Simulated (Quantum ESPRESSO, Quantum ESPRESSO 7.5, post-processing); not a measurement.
# 1T-PdTe2, 1 layer: k-mesh convergence

Aim: how far one choice must go before the vacuum level and the energy of 1T-PdTe2, 1 layer stand still, and what it costs.

Method: plane-wave DFT, PBE, GBRV ultrasoft pseudopotentials, in Quantum ESPRESSO 7.5.

Report form: the programs' logs are mostly left out.

## (1) The starting structure

The cell holds 3 atoms: 2 Te and 1 Pd. Its edges and angles: a = 4.030 Å, b = 4.030 Å, c = 19.541 Å, α = 90.0°, β = 90.0°, γ = 120.0°. It derives from PdTe2. Vacuum lies along c.

## (2) Self-consistent run: 19×19×1 points

The first run is the reference of the series.

c0.in reads:

```
&control
  prefix = 'c0'
  outdir = './out'
  pseudo_dir = './pseudo'
  calculation = 'scf'
  tprnfor = .true.
/
&system
  ibrav = 0
  nat = 3
  ntyp = 2
  ecutwfc = 40
  ecutrho = 200
  occupations = 'smearing'
  smearing = 'fd'
  degauss = 0.004
  assume_isolated = 'esm'
  esm_bc = 'bc1'
/
&electrons
  conv_thr = 1e-07
  mixing_beta = 0.4
  electron_maxstep = 120
  mixing_mode = 'local-TF'
/
ATOMIC_SPECIES
  Te  127.6000  te_pbe_v1.uspp.F.UPF
  Pd  106.4200  pd_pbe_v1.4.uspp.F.UPF
CELL_PARAMETERS angstrom
  4.03000000000000 0.00000000000000 0.00000000000000
  -2.01500000000000 3.49008237725129 0.00000000000000
  0.00000000000000 0.00000000000000 19.54099796667897
ATOMIC_POSITIONS crystal
  Te  0.666666666667 0.333333333333 -0.065017098180
  Pd  0.000000000000 0.000000000000 0.000000000000
  Te  0.333333333333 0.666666666667 0.065017098180
K_POINTS automatic
  19 19 1 0 0 0
```

Launch:

```bash
$ OMP_NUM_THREADS=1 mpirun -n 4 pw.x -nk 4 -in c0.in > c0.out
```

The job ended after 2 min (4 MPI ranks of Arm Neoverse N1, shared host; peak memory 0.81 GiB).

This step gave:

| Property | Result |
| --- | --- |
| free energy | -3425.0203 eV |
| energy at zero smearing | -3425.0189 eV |
| Fermi energy | -4.475 eV |
| valence top, on the run's zero | -4.647 eV |
| conduction bottom, on the run's zero | -4.382 eV |
| gap by band count | 0.2651 eV |
| vacuum line at the lower end of the cell, over the valence top | 4.647 eV |
| vacuum line at the upper end of the cell, over the valence top | 4.647 eV |

Electrostatic potential energy of an electron; zero at the highest filled level of the SCF mesh. The potential energy, planar mean by z:

z (Å), potential energy, planar mean (eV) and a bar from the least value:
```
       -9        4.6 #################
       -8        4.6 #################
       -7        4.6 #################
       -6        4.6 #################
       -5        4.6 #################
       -4        4.6 #################
       -3        4.2 #################
       -2        3.2 ###############
       -1       12.8 ##############################
        0       -6.4 
        1       12.8 ##############################
        2        3.2 ###############
        3        4.2 #################
        4        4.6 #################
        5        4.6 #################
        6        4.6 #################
        7        4.6 #################
        8        4.6 #################
        9        4.6 #################
```

The program's own clock; routines nest. Time by routine:

```
     routine  wall time (s)  calls
       PWSCF          120.8      1
   electrons          117.7      1
     c_bands             86     19
     cegterg           72.5    190
       h_psi          55.06   1721
        fftw          48.22  28644
    vloc_psi          47.83   1721
     mix_rho          14.46     19
    sum_band          11.46     19
        ffts           8.95   2253
      calbec           4.45   1951
  add_vuspsi           3.59   1721
       s_psi           3.48   1721
h_psi:calbec           3.46   1721
```

The vacuum levels are read from the outermost 0.7 Å of the cell on either side.

The run needed 19 iterations to bring the estimated error under 1e-07 Ry; the largest force on any atom, held or free, is 1.20 eV/Å.

Inside the slab this potential holds the local part of the pseudopotentials, which can be repulsive at the nuclei; only its value in the vacuum has a meaning of its own.

## (3) Ground state: 13×13×1 points

c1.in, as its differences from the input of step 2:

```diff
@@ -1,3 +1,3 @@
 &control
-  prefix = 'c0'
+  prefix = 'c1'
   outdir = './out'
@@ -37,2 +37,2 @@
 K_POINTS automatic
-  19 19 1 0 0 0
+  13 13 1 0 0 0
```

Launch:

```bash
$ OMP_NUM_THREADS=1 mpirun -n 4 pw.x -nk 4 -in c1.in > c1.out
```

It took 79 s on 4 MPI ranks; peak memory 0.77 GiB.

Numbers from this step:

| Item | Value |
| --- | --- |
| free energy | -3425.0210 eV |
| energy at zero smearing | -3425.0194 eV |
| Fermi energy | -4.470 eV |
| valence top, on the run's zero | -4.642 eV |
| conduction bottom, on the run's zero | -4.344 eV |
| gap by band count | 0.2980 eV |
| vacuum line at the lower end of the cell, over the valence top | 4.642 eV |
| vacuum line at the upper end of the cell, over the valence top | 4.642 eV |

The program's own clock; routines nest. Time by routine:

```csv
routine,wall time (s),calls
PWSCF,78.65,1
electrons,76.14,1
c_bands,47.54,18
cegterg,42.68,108
h_psi,32.66,1031
fftw,28.99,16316
vloc_psi,28.49,1031
mix_rho,14.9,18
ffts,9.64,2128
sum_band,8.23,18
newd,3.13,19
calbec,2.56,1163
v_of_rho,2.41,19
add_vuspsi,2.08,1031
```

Counted from each run's own zero (the valence top), the vacuum level differs from the first run's by -5 meV.

## (4) Ground state: 10×10×1 points

c2.in, as its differences from the input of step 3:

```diff
@@ -1,3 +1,3 @@
 &control
-  prefix = 'c1'
+  prefix = 'c2'
   outdir = './out'
@@ -37,2 +37,2 @@
 K_POINTS automatic
-  13 13 1 0 0 0
+  10 10 1 0 0 0
```

Launch:

```bash
$ OMP_NUM_THREADS=1 mpirun -n 4 pw.x -nk 4 -in c2.in > c2.out
```

Run time: 67 s. Hardware: 4 MPI ranks; peak memory 0.69 GiB; 4.4 min of CPU time.

Numbers from this step:

```
free energy                                                    : -3425.0175 eV
energy at zero smearing                                        : -3425.0156 eV
Fermi energy                                                   : -4.494 eV
valence top, on the run's zero                                 : -4.662 eV
conduction bottom, on the run's zero                           : -4.350 eV
gap by band count                                              : 0.3120 eV
vacuum line at the lower end of the cell, over the valence top : 4.662 eV
vacuum line at the upper end of the cell, over the valence top : 4.662 eV
```

The program's own clock; routines nest. Time by routine:

```
  routine  wall time (s)  calls
    PWSCF          66.26      1
electrons          64.04      1
  c_bands          35.21     19
  cegterg          32.22     76
    h_psi          24.82    727
     fftw          22.09  11826
 vloc_psi           21.8    727
  mix_rho          16.06     19
     ffts          10.52   2253
 sum_band           6.99     19
     newd           3.27     20
 v_of_rho           2.57     20
   calbec           1.84    819
      fft           1.53    269
```

Counted from each run's own zero (the valence top), the vacuum level differs from the first run's by +15 meV.

## (5) Self-consistent run: 7×7×1 points

c3.in, as its differences from the input of step 4:

```diff
@@ -1,3 +1,3 @@
 &control
-  prefix = 'c2'
+  prefix = 'c3'
   outdir = './out'
@@ -37,2 +37,2 @@
 K_POINTS automatic
-  10 10 1 0 0 0
+  7 7 1 0 0 0
```

Launch:

```bash
$ OMP_NUM_THREADS=1 mpirun -n 4 pw.x -nk 2 -in c3.in > c3.out
```

It took 33 s on 4 MPI ranks; peak memory 0.65 GiB; 2.2 min of CPU time.

Numbers from this step:

| Property | Result |
| --- | --- |
| free energy | -3425.0283 eV |
| energy at zero smearing | -3425.0278 eV |
| Fermi energy | -4.398 eV |
| valence top, on the run's zero | -4.676 eV |
| conduction bottom, on the run's zero | -4.095 eV |
| gap by band count | 0.5817 eV |
| vacuum line at the lower end of the cell, over the valence top | 4.676 eV |
| vacuum line at the upper end of the cell, over the valence top | 4.676 eV |

The program's own clock; routines nest. Time by routine:

```
  routine  wall time (s)  calls
    PWSCF          32.75      1
electrons          31.39      1
  c_bands          14.64     22
  cegterg          13.22     88
    h_psi            9.5    631
     fftw              8  12322
 vloc_psi           7.98    631
  mix_rho            6.4     22
 sum_band           5.43     22
     newd           3.63     23
     ffts            3.1   2628
 v_of_rho           1.41     23
   calbec           0.97    735
      fft           0.83    308
```

Counted from each run's own zero (the valence top), the vacuum level differs from the first run's by +30 meV.

## (6) SCF with pw.x: 5×5×1 points

c4.in, as its differences from the input of step 5:

```diff
@@ -1,3 +1,3 @@
 &control
-  prefix = 'c3'
+  prefix = 'c4'
   outdir = './out'
@@ -37,2 +37,2 @@
 K_POINTS automatic
-  7 7 1 0 0 0
+  5 5 1 0 0 0
```

Launch:

```bash
$ OMP_NUM_THREADS=1 mpirun -n 4 pw.x -nk 2 -in c4.in > c4.out
```

Wall time 34 s (4 MPI ranks); peak memory 0.64 GiB.

Read from the output:

| Quantity | Value |
| --- | --- |
| free energy | -3424.9336 eV |
| energy at zero smearing | -3424.9271 eV |
| Fermi energy | -4.517 eV |
| valence top, on the run's zero | -4.663 eV |
| conduction bottom, on the run's zero | -4.373 eV |
| gap by band count | 0.2903 eV |
| vacuum line at the lower end of the cell, over the valence top | 4.663 eV |
| vacuum line at the upper end of the cell, over the valence top | 4.663 eV |

The program's own clock; routines nest. Time by routine:

```csv
routine,wall time (s),calls
PWSCF,33.04,1
electrons,31.73,1
c_bands,12.7,25
cegterg,11.72,75
h_psi,8.4,584
mix_rho,7.54,25
vloc_psi,7.06,584
fftw,7.06,10650
sum_band,5.81,25
newd,4.17,26
ffts,3.71,3003
v_of_rho,1.62,26
fft,0.95,347
calbec,0.85,671
```

Counted from each run's own zero (the valence top), the vacuum level differs from the first run's by +16 meV.

## (7) Self-consistent run: 4×4×1 points

c5.in, as its differences from the input of step 6:

```diff
@@ -1,3 +1,3 @@
 &control
-  prefix = 'c4'
+  prefix = 'c5'
   outdir = './out'
@@ -37,2 +37,2 @@
 K_POINTS automatic
-  5 5 1 0 0 0
+  4 4 1 0 0 0
```

Launch:

```bash
$ OMP_NUM_THREADS=1 mpirun -n 4 pw.x -nk 1 -in c5.in > c5.out
```

Wall time 23 s (4 MPI ranks); peak memory 0.62 GiB; 91 s of CPU time.

Numbers from this step:

- free energy: -3424.9478 eV
- energy at zero smearing: -3424.9457 eV
- Fermi energy: -4.392 eV
- valence top, on the run's zero: -4.591 eV
- conduction bottom, on the run's zero: -4.137 eV
- gap by band count: 0.4540 eV
- vacuum line at the lower end of the cell, over the valence top: 4.591 eV
- vacuum line at the upper end of the cell, over the valence top: 4.591 eV

The program's own clock; routines nest. Time by routine:

| routine | wall time (s) | calls |
| --- | --- | --- |
| PWSCF | 22.32 | 1 |
| electrons | 21.31 | 1 |
| c_bands | 7.12 | 25 |
| cegterg | 6.83 | 100 |
| sum_band | 5.38 | 25 |
| h_psi | 4.93 | 571 |
| fftw | 4.27 | 12340 |
| newd | 4.19 | 26 |
| vloc_psi | 4.16 | 571 |
| mix_rho | 3.88 | 25 |
| ffts | 1.83 | 3003 |
| v_of_rho | 0.88 | 26 |
| init_run | 0.54 | 1 |
| calbec | 0.52 | 687 |

Counted from each run's own zero (the valence top), the vacuum level differs from the first run's by -56 meV.

## (8) The series side by side

All levels:

```
         level  vacuum level over the valence top (eV)  its change from the first (meV)  energy from the first (meV an atom)  SCF iterations  wall time (s)  peak memory (GiB)  CPU time (s)
19×19×1 points                                   4.647                                0                                    0              19          121.3               0.81         484.9
13×13×1 points                                   4.642                           -4.593                              -0.1901              18          79.22               0.77         316.5
10×10×1 points                                   4.662                            15.28                                1.079              19          66.84               0.69         266.9
  7×7×1 points                                   4.676                            29.62                               -2.971              22          33.33               0.65           133
  5×5×1 points                                   4.663                            16.18                                30.59              25          33.61               0.64         134.1
  4×4×1 points                                   4.591                           -56.27                                24.39              25           22.9               0.62         91.27
```

## (9) What came out

- vacuum level over the valence top, 19×19×1 points: 4.647 eV
- cheapest step of the main series that, with all steps before it, keeps the vacuum level within 20 meV of the first: 10×10×1 points: +15 meV, 4.4 min of CPU time against 8.1 min
- setting with the largest shift of the level: 4×4×1 points: -56 meV

**Reading.** The cheapest step of the main series that, with all steps before it, keeps the vacuum level within 20 meV of the first is 10×10×1 points: +15 meV, 4.4 min of CPU time against 8.1 min. Over the series the energy moves by up to 30.6 meV an atom and the vacuum level by up to 56 meV. The error doesn't fall steadily with the mesh. The zero is the highest filled level on the mesh, so the level hangs on whether a mesh holds the k-point of the valence top. The times come from a shared host and are rough. Peak memory is sampled during the run and can miss the peak. The geometry is as built, not relaxed.

[Logs are printed without paths, hosts, clocks, repeated set-up lines and the standing remarks that a program may print on its own settings, such as how far it seeks lower states.]

[Hosts, paths, dates, database ids (printed as entryN), source tags and the programs' standing remarks are cut or masked in the printed files.]

[Maps of the electrostatic potential energy from the unnamed code leave out the sawtooth potential of an applied field or a dipole correction, so their vacuum need not be flat; planar profiles and work functions include it.]
